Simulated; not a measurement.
# Sb on Ag(100), ontop start, 2x2 cell: work function, bands and core levels, part 2 of 3

Aim: how the adsorbate changes the work function, the valence spectrum and the core levels in Sb on Ag(100), ontop start, 2x2 cell. Spin–orbit coupling is left out of the bands throughout.

DFT, PBE, plane-wave PAW, scalar-relativistic; PAW set soft_1 (the session's first sound run).

So far, work function, upper face (eV): step 2 (the clean face) 4.20; step 3 (relaxation) 4.68.

**4. Layer-resolved bands, DOS and potential (continued)**

A(k,E), middle over k along the path and E. Zero: Fermi level.

Ten even steps from '_' (0.02 eV⁻¹) to '@' (4.67 eV⁻¹), each cell a mean:
```
____....__________________________________..____________________..____
::....________________________________________________________..__..::
....________________________________________..______________..__::....
____________________________________________..____________..__::..____
____..________________________________________________......::________
______________________________________________..____..::::::__________
______..________________________________________..::--::..____________
________________________________________________==--::________________
________..____________________________________..______________________
______________________________________________..______________________
__________..__..__..____________________..__::________________________
++++--::....::........::::::::::::::::....::................::::--++++
%%%%@@@@##++==------==++**********++====************++++++****%%@@%%%%
======++**%%%%##******####%%%%%%%%##****++++================****======
....::::--====++######**++++++++++**##%%##**++++++++++++**##==::::....
::::::::--==**++**********++++++**##%%%%%%@@@@@@@@@@%%##++--::::::::::
::::::--==++##@@@@##++==----------------============++**++====--::::::
++++++######**====++**==----------========------------++**%%%%##++++++
****++==::..____..::::--==========------------------::::....::==++****
____________________..................________________________________
________________________..........____________________________________
______________________________________________________________________
```
Columns: k along the path (Å⁻¹) from 0 to 3.66; rows upwards: E (eV) from -7.7 to 3.07.

A(k,E), bottom over k along the path and E. Zero: Fermi level.

Values in eV⁻¹, 12 rows by 16 columns, each cell a mean:
```
0.56 0.50 0.25 0.24 0.34 0.17 0.04 0.11 0.32 0.35 0.68 0.80 0.61 0.41 0.73 0.46
0.45 0.30 0.27 0.24 0.29 0.40 0.31 0.35 0.33 0.21 0.34 0.11 0.25 0.78 0.74 0.55
0.09 0.37 0.29 0.25 0.24 0.33 0.42 0.40 0.24 0.26 0.53 0.36 0.96 0.91 0.36 0.07
0.06 0.27 0.33 0.29 0.23 0.24 0.31 0.27 0.23 0.28 0.45 1.55 1.05 0.32 0.07 0.05
0.09 0.16 0.42 0.33 0.35 0.32 0.18 0.25 0.36 0.25 0.59 0.44 0.17 0.10 0.09 0.09
0.35 0.24 0.43 0.50 0.47 0.40 0.59 0.47 0.34 0.48 0.60 0.20 0.18 0.19 0.24 0.35
3.45 2.91 1.69 1.45 1.71 2.44 2.70 2.57 2.07 2.13 1.98 1.95 1.84 2.07 2.88 3.44
2.40 2.97 3.97 4.14 3.87 3.77 3.75 3.74 3.95 3.73 3.19 3.09 3.18 3.59 3.03 2.40
1.24 1.63 2.68 3.78 3.68 2.75 2.36 2.63 3.26 3.60 3.75 3.86 3.75 2.48 1.58 1.24
2.98 3.00 2.61 2.14 2.30 2.38 2.18 2.25 2.21 2.03 1.81 1.73 2.03 2.65 3.00 2.98
0.74 0.46 0.24 0.21 0.50 0.83 0.99 0.92 0.73 0.47 0.47 0.46 0.30 0.27 0.47 0.74
0.09 0.08 0.07 0.07 0.09 0.26 0.45 0.34 0.12 0.08 0.08 0.08 0.08 0.08 0.08 0.09
```
Columns: k along the path (Å⁻¹) from 0 to 3.66; rows upwards: E (eV) from -7.7 to 3.07.

Peaks of A(k,E) at the labelled points: for each region the eleven nearest the zero at most, each over 6 % of that point's highest, less those above the energy where the solved bands run out; weight and spread sum the levels within three half widths or 0.3 eV, so near peaks share levels. Peaks of the spectral function, the first 40 of 109 rows:

| point | weight on | E (eV) | A (1/eV) | weight near the peak | rms spread of levels (eV) |
| --- | --- | --- | --- | --- | --- |
| M | total | -5.88 | 8.265 | 6.058 | 0.188 |
| M | total | -5.36 | 7.806 | 4.877 | 0.15 |
| M | total | -4.64 | 4.787 | 2.299 | 0.127 |
| M | total | -3.76 | 5.961 | 4.595 | 0.204 |
| M | total | -3.04 | 11.18 | 10.43 | 0.265 |
| M | total | -2.72 | 10.23 | 8.856 | 0.198 |
| M | total | 1.58 | 0.768 | 0.327 | 0.186 |
| M | total | 2.22 | 4.055 | 1.9 | 0.024 |
| M | top | -5.42 | 1.991 | 1.211 | 0.153 |
| M | top | -4.64 | 1.498 | 0.814 | 0.143 |
| M | top | -3.76 | 1.72 | 1.235 | 0.213 |
| M | top | -3.28 | 1.451 | 1.212 | 0.221 |
| M | top | -3.04 | 1.527 | 1.87 | 0.314 |
| M | top | -2.6 | 2.031 | 1.261 | 0.188 |
| M | top | -0.82 | 0.328 | 0.231 | 0.184 |
| M | top | -0.2 | 0.44 | 0.29 | 0.17 |
| M | top | 1.56 | 0.503 | 0.283 | 0.171 |
| M | top | 2.22 | 0.503 | 0.217 | 0.023 |
| M | middle | -5.9 | 4.543 | 2.821 | 0.123 |
| M | middle | -5.36 | 2.197 | 1.272 | 0.159 |
| M | middle | -4.64 | 1.496 | 0.701 | 0.123 |
| M | middle | -3.04 | 4.846 | 4.581 | 0.249 |
| M | middle | -2.74 | 5.033 | 3.781 | 0.159 |
| M | middle | 2.22 | 1.838 | 0.875 | 0.024 |
| M | bottom | -5.84 | 3.059 | 2.252 | 0.181 |
| M | bottom | -5.66 | 2.937 | 3.804 | 0.276 |
| M | bottom | -5.34 | 3.744 | 2.474 | 0.157 |
| M | bottom | -4.64 | 1.791 | 0.783 | 0.113 |
| M | bottom | -3.76 | 2.638 | 2.049 | 0.199 |
| M | bottom | -3.04 | 4.807 | 3.972 | 0.241 |
| M | bottom | -2.74 | 3.816 | 3.779 | 0.221 |
| M | bottom | 2.22 | 1.712 | 0.808 | 0.024 |
| Γ | total | -5.6 | 6.149 | 5.884 | 0.268 |
| Γ | total | -4.5 | 6.806 | 5.903 | 0.256 |
| Γ | total | -4.12 | 6.622 | 6.197 | 0.282 |
| Γ | total | -3.62 | 10.37 | 8.703 | 0.222 |
| Γ | total | -3.44 | 10.05 | 10.54 | 0.265 |
| Γ | total | -3.16 | 10.36 | 10.09 | 0.247 |
| Γ | total | -1.76 | 2.317 | 0.902 | 0 |
| Γ | total | -0.56 | 0.829 | 0.415 | 0.167 |

The DOS has structure finer than the step of the table below, so its rows give means over 1 eV, whole bins alone (the curve runs from -30.0 to 5.42 eV). Peaks (eV: height): total -28.5: 31.7, -5.4: 63.1, -3.1: 78.8; Ag 4d -5.3: 57.3, -3.1: 76.7; Ag 5s -5.8: 6.54, -1.6: 4.73, -0.5: 4.18, 3.0: 3.62; Sb 5p -1.6: 0.968, -0.3: 2.37, 0.3: 1.64, 1.5: 0.797; Ag 5p* 2.9: 5.01, 4.7: 8.57.

* holds the states left over by the projection beside any projected weight of its own. Table of DOS by E, zero at the Fermi level; means over each step; values in states/eV/cell:

| E (eV) | total | Ag 4d | Ag 5s | Sb 5p | Ag 5p* | Sb 5s | Sb 4d |
| --- | --- | --- | --- | --- | --- | --- | --- |
| -29 | 5.57 | 0.00123 | 7.0e-4 | 1.2e-5 | 1.1e-4 | 0 | 5.57 |
| -28 | 4.43 | 0.00108 | 5.8e-4 | 9.5e-6 | 9.0e-5 | 0 | 4.42 |
| -27 | 0 | 0 | 0 | 0 | 0 | 0 | 0 |
| -26 | 0 | 0 | 0 | 0 | 0 | 0 | 0 |
| -25 | 0 | 0 | 0 | 0 | 0 | 0 | 0 |
| -24 | 0 | 0 | 0 | 0 | 0 | 0 | 0 |
| -23 | 0 | 0 | 0 | 0 | 0 | 0 | 0 |
| -22 | 0 | 0 | 0 | 0 | 0 | 0 | 0 |
| -21 | 0 | 0 | 0 | 0 | 0 | 0 | 0 |
| -20 | 0 | 0 | 0 | 0 | 0 | 0 | 0 |
| -19 | 0 | 0 | 0 | 0 | 0 | 0 | 0 |
| -18 | 0 | 0 | 0 | 0 | 0 | 0 | 0 |
| -17 | 0 | 0 | 0 | 0 | 0 | 0 | 0 |
| -16 | 0 | 0 | 0 | 0 | 0 | 0 | 0 |
| -15 | 0 | 0 | 0 | 0 | 0 | 0 | 0 |
| -14 | 0 | 0 | 0 | 0 | 0 | 0 | 0 |
| -13 | 0 | 0 | 0 | 0 | 0 | 0 | 0 |
| -12 | 0 | 0 | 0 | 0 | 0 | 0 | 0 |
| -11 | 0 | 0 | 0 | 0 | 0 | 0 | 0 |
| -10 | 0 | 0 | 0 | 0 | 0 | 0 | 0 |
| -9 | 1.99 | 0.172 | 0.251 | 0.0230 | 0.00798 | 1.54 | 1.8e-4 |
| -8 | 0.0106 | 9.1e-4 | 0.00124 | 1.2e-4 | 4.3e-5 | 0.00829 | 0 |
| -7 | 0.866 | 0.0231 | 0.826 | 4.5e-4 | 0.00676 | 0.00982 | 0 |
| -6 | 22.0 | 17.6 | 4.23 | 0.0297 | 0.0950 | 0.0602 | 3.6e-4 |
| -5 | 59.2 | 55.2 | 3.37 | 0.134 | 0.388 | 0.0746 | 9.9e-4 |
| -4 | 70.8 | 68.1 | 1.92 | 0.287 | 0.454 | 0.0994 | 9.4e-4 |
| -3 | 54.8 | 52.5 | 1.73 | 0.238 | 0.186 | 0.0692 | 2.8e-4 |
| -2 | 5.36 | 2.01 | 2.66 | 0.433 | 0.216 | 0.0327 | 7.4e-5 |
| -1 | 5.96 | 1.19 | 2.97 | 1.26 | 0.524 | 0.0155 | 6.1e-5 |
| 0 | 7.38 | 1.01 | 3.26 | 1.72 | 1.39 | 0.00323 | 4.7e-5 |
| 1 | 6.35 | 0.554 | 3.03 | 0.711 | 2.05 | 0.00837 | 6.8e-5 |
| 2 | 6.90 | 0.383 | 2.69 | 0.449 | 3.36 | 0.0112 | 8.0e-5 |
| 3 | 7.13 | 0.294 | 2.78 | 0.195 | 3.85 | 0.00890 | 7.0e-5 |
| 4 | 7.98 | 0.216 | 2.44 | 0.176 | 5.13 | 0.0151 | 1.5e-4 |

This run's widths, added to any smearing of the DOS itself: Gaussian 0.6 eV, Lorentzian 0.05 eV. Table of intensity by binding energy, zero at the Fermi level; values in % of the maximum within 13 eV:

| binding energy (eV) | 21.2 eV | 40.8 eV | 1486.7 eV | 8047.8 eV |
| --- | --- | --- | --- | --- |
| 0 | 2.38 | 1.25 | 1.80 | 6.07 |
| 2 | 4.52 | 3.98 | 4.65 | 9.22 |
| 4 | 95.8 | 95.9 | 95.8 | 96.6 |
| 6 | 23.6 | 22.4 | 24.6 | 30.7 |
| 8 | 0.207 | 0.210 | 0.247 | 0.563 |
| 10 | 0.0755 | 0.0754 | 0.0846 | 0.151 |
| 12 | - | 0.0382 | 0.0412 | 0.0509 |
| 14 | - | 0.0237 | 0.0262 | 0.0306 |
| 16 | - | 0.0162 | 0.0188 | 0.0215 |
| 18 | - | 0.0118 | 0.0150 | 0.0169 |
| 20 | - | 0.00897 | 0.0136 | 0.0149 |
| 22 | - | 0.00706 | 0.0146 | 0.0157 |
| 24 | - | 0.00570 | 0.0213 | 0.0222 |
| 26 | - | 0.00469 | 0.0557 | 0.0568 |
| 28 | - | - | 11.2 | 11.4 |

Maxima picked by a test of local sharpness, so broad peaks and shoulders can be missing; peaks within 0.45 eV of a curve's cut are left out. Valence peaks, by row:

| photon energy (eV) | binding energy (eV) | height (% of the maximum within 13 eV) | main shell | its share (%) |
| --- | --- | --- | --- | --- |
| 21.2 | 3.5 | 100 | Ag 4d | 99.57 |
| 21.2 | 0.45 | 4.304 | Sb 5p | 53.34 |
| 40.8 | 3.55 | 100 | Ag 4d | 99.93 |
| 1487 | 28.5 | 51.7 | Sb 4d | 99.98 |
| 1487 | 3.45 | 100 | Ag 4d | 99.49 |
| 8048 | 28.5 | 52.17 | Sb 4d | 99.98 |
| 8048 | 8.85 | 12.22 | Sb 5s | 90.39 |
| 8048 | 3.45 | 100 | Ag 4d | 96.13 |
| 8048 | 1.55 | 10.29 | Ag 5s | 55.17 |
| 8048 | 0.45 | 11.11 | Ag 5s | 48.8 |

The planar mean, electrostatic potential oscillates, so the rows of the table below give means over windows of 2.15 Å about each position, cut where the curve ends. Its maxima inside the range that stand out by 2 % of the span (Å: eV): 8.5: -0.646, 10.6: -0.517, 12.6: -0.698, 14.8: -0.824, 16.9: 0.824. Its minima: 7.5: -7.75, 9.5: -7.89, 11.6: -7.86, 13.8: -7.87, 15.8: -7.72, 17.7: -0.194.

From the Fermi level. The planar mean, electrostatic potential by z; means over each step:

| z (Å) | planar mean, electrostatic potential (eV) |
| --- | --- |
| 1.07 | 4.29 |
| 3.22 | 4.24 |
| 5.37 | 3.78 |
| 7.52 | -4.68 |
| 9.67 | -5.04 |
| 11.82 | -5.07 |
| 13.97 | -5.13 |
| 16.12 | -4.35 |
| 18.27 | 1.61 |
| 20.42 | 4.63 |
| 22.57 | 4.68 |
| 24.72 | 4.60 |

Shapes are the site's partial DOS without matrix elements, which overweights lines from ligand s bands. Intensity, Ag L-beta2 against emission energy less the core level's binding energy, zero at the Fermi level; read off at these points:

| emission energy less the core level's binding energy (eV) | intensity, Ag L-beta2 (% of the unpolarised maximum) |
| --- | --- |
| -29 | 0.338 |
| -28 | 0.367 |
| -27 | 0.400 |
| -26 | 0.437 |
| -25 | 0.480 |
| -24 | 0.529 |
| -23 | 0.587 |
| -22 | 0.655 |
| -21 | 0.736 |
| -20 | 0.832 |
| -19 | 0.949 |
| -18 | 1.09 |
| -17 | 1.27 |
| -16 | 1.50 |
| -15 | 1.79 |
| -14 | 2.18 |
| -13 | 2.71 |
| -12 | 3.47 |
| -11 | 4.60 |
| -10 | 6.40 |
| -9 | 9.48 |
| -8 | 15.4 |
| -7 | 28.4 |
| -6 | 55.9 |
| -5 | 87.8 |
| -4 | 99.8 |
| -3 | 80.1 |
| -2 | 44.5 |
| -1 | 23.3 |
| 0 | 13.5 |
| 1 | 8.50 |

Sums over each group's atoms; left-over states aren't shared out by site. Site centres, by row:

| group | element | shell | occupied states | centre of occupied part (eV) | centre up to the window's top (eV) |
| --- | --- | --- | --- | --- | --- |
| adsorbate | Sb | 5s | 1.907 | -7.932 | -7.615 |
| adsorbate | Sb | 5p | 3.436 | -1.492 | -0.2718 |
| adsorbate | Sb | 4d | 9.999 | -28.51 | -28.51 |
| layer 1 | Ag | 5s | 3.728 | -3.537 | -0.6809 |
| layer 1 | Ag | 4d | 39.43 | -4.083 | -4.016 |
| layer 2 | Ag | 5s | 3.999 | -3.856 | -1.287 |
| layer 2 | Ag | 4d | 39.45 | -4.231 | -4.165 |
| layer 3 | Ag | 5s | 3.966 | -3.883 | -1.322 |
| layer 3 | Ag | 4d | 39.45 | -4.227 | -4.161 |
| other layers | Ag | 5s | 8.048 | -3.404 | -0.9809 |
| other layers | Ag | 4d | 79.07 | -4.103 | -4.048 |

Broadened DOS, unweighted empty DOS against E, zero at the Fermi level; read off at these points:

| E (eV) | broadened DOS, unweighted empty DOS (states/eV/cell) |
| --- | --- |
| -0.93 | 9.9e-4 |
| -0.62 | 0.0468 |
| -0.33 | 0.648 |
| -0.12 | 2.00 |
| -0.03 | 2.98 |
| 0.17 | 4.98 |
| 0.47 | 6.36 |
| 0.78 | 6.20 |
| 0.97 | 6.24 |
| 1.27 | 6.71 |
| 1.57 | 7.21 |
| 1.68 | 7.29 |
| 1.88 | 7.16 |
| 2.08 | 6.75 |
| 2.38 | 6.34 |
| 2.67 | 6.75 |
| 2.98 | 7.49 |
| 3.17 | 7.42 |
| 3.48 | 7.15 |
| 3.77 | 7.66 |
| 4.08 | 8.18 |
| 4.28 | 8.56 |
| 4.58 | 9.49 |
| 4.88 | 10.1 |

The spectra weight each projected shell by its atomic cross section (Dirac–Hartree–Slater) and angular factor, for unpolarised light with the analyser at 54.7° from the beam. Broadening, on top of any smearing of the DOS itself: a Gaussian of 0.6 eV and a Lorentzian of 0.05 eV plus 0 times the binding energy (full widths), Fermi edge at 20 K. Each atom is damped by exp[−depth/(λ cos θ)], θ = 0° from the normal, λ from the universal curve. Curves are cut 10 eV under the photon energy, above any shell that the free atom's threshold puts out of reach, or at the lower edge of the window: 11.2 eV at 21.2 eV, 27.4 eV at 40.8 eV, 30 eV at 1486.7 eV and 30 eV at 8047.8 eV. A star in tables and legends marks shells that hold the states left over by the projection (0.9 % of the filled ones), a stand-in for orbitals that the files don't project on. Dipole terms alone, which is rough above 3 keV; no background, satellites or final-state effects.

Share of each shell in the spectrum's area (%), by photon energy:

| shell | 21.2 eV | 40.8 eV | 1486.7 eV | 8047.8 eV |
| --- | --- | --- | --- | --- |
| Sb 5s | 0.0 | 0.0 | 0.4 | 2.8 |
| Sb 5p | 1.6 | 0.2 | 0.5 | 2.0 |
| Sb 4d | 0.0 | 0.0 | 11.8 | 10.7 |
| Ag 5s | 0.1 | 0.1 | 1.1 | 9.3 |
| Ag 4d | 98.3 | 99.7 | 86.2 | 75.0 |

Regions along c: top from 14.8 to 21.8 Å, middle from 11.1 to 14.8 Å, bottom from 3.5 to 11.1 Å.

The largest force component on a free atom is 0.012 eV/Å, so the atoms are at rest for these settings too. At the Fermi level the DOS is 6.70 states/eV a cell.

**5. Z+1 stand-in on atom 2**

System of this step: CdAg19Sb. The cell holds 21 atoms: 1 Sb, 1 Cd and 19 Ag. Cell: a = 5.869 Å, b = 5.869 Å, c = 25.850 Å, α = 90.0°, β = 90.0°, γ = 90.0°. It derives from Ag. Regions: ad, 1 atom (1 Sb); L1, 4 atoms (1 Cd and 3 Ag); L2, 4 atoms (4 Ag); L3, 4 atoms (4 Ag); rest, 8 atoms (8 Ag). Vacuum lies along c.

An atom with a screened core hole acts much like the next element, so total energies with that element on different sites give core-level shifts.

input.yaml reads:

```yaml
crystal:
  lattice:
    - [5.8689862838, 0.0, 0.0]
    - [0.0, 5.8689862838, 0.0]
    - [0.0, 0.0, 25.85]
  atoms:
    - { symbol: Sb, position: [0.2509028134, 0.0, 0.6883109222] }
    - { symbol: Cd, position: [-0.0149409109, 0.0, 0.6068297681] }
    - { symbol: Ag, position: [0.5144827575, 0.0, 0.6065592266] }
    - { symbol: Ag, position: [0.0027756862, 0.5, 0.6147991539] }
    - { symbol: Ag, position: [0.4966800833, 0.5, 0.61476658] }
    - { symbol: Ag, position: [0.2499776839, 0.2537126789, 0.5307514214] }
    - { symbol: Ag, position: [0.7503261653, 0.2563708152, 0.5302732825] }
    - { symbol: Ag, position: [0.2499776839, 0.7462873211, 0.5307514214] }
    - { symbol: Ag, position: [0.7503261653, 0.7436291848, 0.5302732825] }
    - { symbol: Ag, position: [0.0, 0.0, 0.450676983] }
    - { symbol: Ag, position: [0.5, 0.0, 0.450676983] }
    - { symbol: Ag, position: [0.0, 0.5, 0.450676983] }
    - { symbol: Ag, position: [0.5, 0.5, 0.450676983] }
    - { symbol: Ag, position: [0.25, 0.25, 0.37040619] }
    - { symbol: Ag, position: [0.75, 0.25, 0.37040619] }
    - { symbol: Ag, position: [0.25, 0.75, 0.37040619] }
    - { symbol: Ag, position: [0.75, 0.75, 0.37040619] }
    - { symbol: Ag, position: [0.0, 0.0, 0.290135397] }
    - { symbol: Ag, position: [0.5, 0.0, 0.290135397] }
    - { symbol: Ag, position: [0.0, 0.5, 0.290135397] }
    - { symbol: Ag, position: [0.5, 0.5, 0.290135397] }
kpoints:
  mp_grid: { grid: [6, 6, 1] }
scf:
  occupations: { method: fermi_dirac, width: 0.05 }
  n_extra_bands: 18
hamiltonian:
  xc: pbe
  pseudopotentials: { kind: paw, paw: { folder: soft_1 } }
output:
  forces: true
  write_potential: true
  volumetric_format: []
efield:
  axis: 3
  dipole_correction: true
```

On the command line:

```bash
$ dft run input.yaml --threads 8 --pin off --max-ram 40960MiB --backend cuda --events-out ev --progress --plain --runs-dir out
```

Wall time 3.6 s (1 × NVIDIA GB200 with 8 threads of Arm Neoverse V2, shared host); peak memory 1.7 GiB; 12 s of CPU time.

Numbers from this step:

| Property | Result |
| --- | --- |
| free energy | -158957.0247 eV |
| energy at zero smearing | -158956.9983 eV |
| smearing term TS | 0.05271 eV |
| Fermi energy | 4.415 eV |

**6. Z+1 stand-in on atom 5**

System of this step: CdAg19Sb. The cell holds 21 atoms: 1 Sb, 19 Ag and 1 Cd. Cell: a = 5.869 Å, b = 5.869 Å, c = 25.850 Å, α = 90.0°, β = 90.0°, γ = 90.0°. It derives from Ag. Regions: ad, 1 atom (1 Sb); L1, 4 atoms (3 Ag and 1 Cd); L2, 4 atoms (4 Ag); L3, 4 atoms (4 Ag); rest, 8 atoms (8 Ag). Vacuum lies along c.

The same swap on atom 5.

Edit input.yaml of step 5 so:

```diff
@@ -7,6 +7,6 @@
     - { symbol: Sb, position: [0.2509028134, 0.0, 0.6883109222] }
-    - { symbol: Cd, position: [-0.0149409109, 0.0, 0.6068297681] }
+    - { symbol: Ag, position: [-0.0149409109, 0.0, 0.6068297681] }
     - { symbol: Ag, position: [0.5144827575, 0.0, 0.6065592266] }
     - { symbol: Ag, position: [0.0027756862, 0.5, 0.6147991539] }
-    - { symbol: Ag, position: [0.4966800833, 0.5, 0.61476658] }
+    - { symbol: Cd, position: [0.4966800833, 0.5, 0.61476658] }
     - { symbol: Ag, position: [0.2499776839, 0.2537126789, 0.5307514214] }
```

Elapsed: 4.7 s, on 1 × NVIDIA GB200 with 8 threads; peak memory 1.8 GiB.

Numbers from this step:

```
free energy             : -158957.1356 eV
energy at zero smearing : -158957.1127 eV
smearing term TS        : 0.04576 eV
Fermi energy            : 4.425 eV
```

**7. Z+1 stand-in on atom 10**

System of this step: CdAg19Sb. The cell holds 21 atoms: 1 Sb, 19 Ag and 1 Cd. Cell: a = 5.869 Å, b = 5.869 Å, c = 25.850 Å, α = 90.0°, β = 90.0°, γ = 90.0°. It derives from Ag. Regions: ad, 1 atom (1 Sb); L1, 4 atoms (4 Ag); L2, 4 atoms (4 Ag); L3, 4 atoms (1 Cd and 3 Ag); rest, 8 atoms (8 Ag). Vacuum lies along c.

The same swap on atom 10.

Edit input.yaml of step 6 so:

```diff
@@ -10,3 +10,3 @@
     - { symbol: Ag, position: [0.0027756862, 0.5, 0.6147991539] }
-    - { symbol: Cd, position: [0.4966800833, 0.5, 0.61476658] }
+    - { symbol: Ag, position: [0.4966800833, 0.5, 0.61476658] }
     - { symbol: Ag, position: [0.2499776839, 0.2537126789, 0.5307514214] }
@@ -15,3 +15,3 @@
     - { symbol: Ag, position: [0.7503261653, 0.7436291848, 0.5302732825] }
-    - { symbol: Ag, position: [0.0, 0.0, 0.450676983] }
+    - { symbol: Cd, position: [0.0, 0.0, 0.450676983] }
     - { symbol: Ag, position: [0.5, 0.0, 0.450676983] }
```

It took 4.4 s on 1 × NVIDIA GB200 with 8 threads; peak memory 1.8 GiB.

This step gave:

```yaml
free_energy: -158957.0185 eV
energy_at_zero_smearing: -158956.9947 eV
smearing_term_ts: 0.04769 eV
fermi_energy: 4.393 eV
```

**8. Shifts from the Z+1 runs**

An atom with a screened core hole acts like the next element, so the difference of two such total energies is the shift between the two sites; positive is more bound. Shifts count from the last listed atom of each element.

| atom | region | replaced by | shell meant | free energy (eV) | shift (eV) |
| --- | --- | --- | --- | --- | --- |
| Ag2 | layer 1 | Cd | 3d | -158957.025 | -0.01 |
| Ag5 | layer 1 | Cd | 3d | -158957.136 | -0.12 |
| Ag10 | layer 3 | Cd | 3d | -158957.019 | +0.00 |

The stand-in's nearest image is 5.9 Å away. The method gives no absolute levels and the same shift for every shell of an atom.

(Continued in part 3 of 3.)

[Logs are printed without paths, hosts, clocks, repeated set-up lines and the standing remarks that a program may print on its own settings, such as how far it seeks lower states.]

[Hosts, paths, dates, database ids (printed as entryN), source tags and the programs' standing remarks are cut or masked in the printed files.]

[Maps of the electrostatic potential energy from the program leave out the sawtooth potential of an applied field or a dipole correction, so their vacuum need not be flat; work functions include it.]
